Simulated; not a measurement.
# Random alloy of the polar orthorhombic (Pca2_1) HfO2-TiO2 line, x = 0.1875 (96 atoms): relaxation and levels of theory

Which bonds does the relaxation leave, and how do the Kohn-Sham gap, forces and pressure change with k-mesh and functional?

Calculated with an electronic-structure code: Kohn-Sham DFT, PBE, PAW (set soft_2), plane waves; cutoff 420 eV, k-mesh 2×2×2, fermi-dirac smearing of 0.025 eV.

**The cell**

The cell holds 96 atoms: 26 Hf, 6 Ti and 64 O. Its edges and angles: a = 10.441 Å, b = 10.005 Å, c = 10.065 Å, α = 90.0°, β = 90.0°, γ = 90.0°. It derives from HfO2 (polar orthorhombic (Pca2_1) HfO2-TiO2) and TiO2, repeated 2×2×2. Polar orthorhombic (Pca2_1) HfO2-TiO2: 96 atoms, 6 of 32 Hf sites given to Ti at random, cell and internal coordinates interpolated linearly between the end members (Vegard's rule); not relaxed, displaced by a Gaussian of 0.02 Å. Lattice constants are starting values near those of PBE.

Cell and atoms were relaxed with PBE. The walk converged after 10 steps by the program's count, with a largest force component of 0.0151 eV/Å; it began at an r.m.s. force component of 0.66 eV/Å. The edges went from 10.441, 10.005, 10.065 to 10.646, 10.026, 10.131 Å, and the volume from 10.952 to 11.265 Å³ an atom (+2.9 %).

The input of the reference single point:

```yaml
crystal:
  lattice:
    - [10.64615, 0.00887, -0.01991]
    - [0.0085, 10.0263, 0.00132]
    - [-0.01919, 0.00133, 10.13147]
  atoms:
    - { symbol: Hf, position: [0.01584, 0.13126, 0.12998] }
    - { symbol: Hf, position: [0.48643, 0.36596, 0.38499] }
    - { symbol: Ti, position: [0.27163, 0.37851, 0.13697] }
    - { symbol: Hf, position: [0.239, 0.13951, 0.37749] }
    [... 90 atom lines left out ...]
    - { symbol: O, position: [0.61309, 0.76823, 0.50935] }
    - { symbol: O, position: [0.89386, 0.73069, 0.75363] }
kpoints:
  mp_grid: { grid: [2, 2, 2] }
hamiltonian:
  xc: pbe
scf:
  occupations: { method: fermi_dirac, width: 0.025 }
output:
  forces: true
  stress: true
  populations: true
  dos:
    method: { smearing: { sigma: 0.08 } }
    de: 0.05
    projected: { site_lists: { Hf: [Hf], O: [O], Ti: [Ti] } }
  eigenvalues: true
  write_density: true
  write_potential: true
  volumetric_format: npy
```

**Bonds after relaxation**

Bonds by pair of elements; cutoffs follow the first minimum of g(r), held within bounds set by covalent radii, and pairs that aren't listed don't count as bonded:

| pair A-B | cutoff (Å) | bonds | mean length (Å) | spread (Å) | shortest (Å) | B about A | A about B |
| --- | --- | --- | --- | --- | --- | --- | --- |
| O-Hf | 2.82 | 182 | 2.17 | 0.113 | 2.01 | 2.84 | 7 |
| O-Ti | 2.64 | 38 | 2.06 | 0.139 | 1.84 | 0.594 | 6.33 |

How many atoms have how many bonded neighbours:

| element | mean | 3 | 4 | 6 | 7 |
| --- | --- | --- | --- | --- | --- |
| Hf | 7 | 0 | 0 | 0 | 26 |
| O | 3.44 | 36 | 28 | 0 | 0 |
| Ti | 6.33 | 0 | 0 | 4 | 2 |

**Levels of theory**

Single points at the relaxed geometry:

| functional | k-mesh | Kohn-Sham gap (eV) | pressure (GPa) | r.m.s. force component (eV/Å) | SCF cycles | time |
| --- | --- | --- | --- | --- | --- | --- |
| PBE | 2×2×2 | 2.739 | 0.00 | 0.004 | 11 | 9.4 s |
| PBE | 2×3×3 | 2.739 | 0.00 | 0.004 | 11 | 12 s |
| PBE | 1×1×1 | 2.739 | 0.06 | 0.013 | 11 | 4.1 s |
| HSE06 | 1×1×1 | 4.353 | -6.13 | 0.089 | 28 | 57 s |
| r2SCAN | 2×2×2 | 3.093 | -5.66 | 0.037 | 11 | 11 s |
| PBEsol | 2×2×2 | 2.719 | -7.35 | 0.034 | 11 | 7.9 s |

The gap is that between the highest filled and lowest empty Kohn-Sham level on the run's k-points. Cutoffs: 420 eV for PBE, HSE06 and PBEsol; 500 eV for r2SCAN.

**Findings**

The Kohn-Sham gap is 2.74 eV with PBE on the 2×2×2 mesh and 2.74 eV on 2×3×3. On the 1×1×1 mesh HSE06 changes the gap by +1.61 eV against PBE. Carrying that shift over to the 2×3×3 mesh gives 2.74 + 1.61 = 4.35 eV, an estimate that takes the shift to be alike at all k-points. On the reference's mesh the gap changes with r2SCAN by +0.35 eV and PBEsol by -0.02 eV. Against the reference the pressure changes with r2SCAN by -5.7 GPa and PBEsol by -7.4 GPa; a negative change means a smaller volume than PBE would take. The denser mesh moves the energy by +0.0 meV/atom and the pressure by +0.00 GPa.

Limits: All single points share the geometry relaxed with PBE. One random arrangement of the atoms on their sites. Spin–orbit coupling is left out, which matters for the levels of the heavy elements. In some runs the program notes that the exchange threshold is loose for the stress and the SCF threshold is loose for the stress.

Wall times in the study that this comes from, which may hold more runs than are used here (Hf13Ti3O32, 96 atoms), all on 1 × NVIDIA H100 80GB HBM3 with 6 threads of AMD EPYC 7R13 (Zen 3), shared host:

| run | level | k-mesh | cutoff | wall time |
| --- | --- | --- | --- | --- |
| SCF | PBE | 2×2×2 | 420 eV | 4.5 s |
| cell relaxation | PBE | 2×2×2 | 420 eV | 47 s |
| SCF and DOS | PBE | 2×2×2 | 420 eV | 9.4 s |
| SCF and DOS | PBE | 2×3×3 | 420 eV | 12 s |
| SCF and DOS | PBE | 1×1×1 | 420 eV | 4.1 s |
| SCF and DOS | HSE06 | 1×1×1 | 420 eV | 57 s |
| SCF and DOS | r2SCAN | 2×2×2 | 500 eV | 11 s |
| SCF and DOS | PBEsol | 2×2×2 | 420 eV | 7.9 s |

[Logs are printed without paths, hosts, clocks, repeated set-up lines and the standing remarks that a program may print on its own settings, such as how far it seeks lower states.]

[Hosts, paths, dates, database ids (printed as entryN), source tags and the programs' standing remarks are cut or masked in the printed files.]
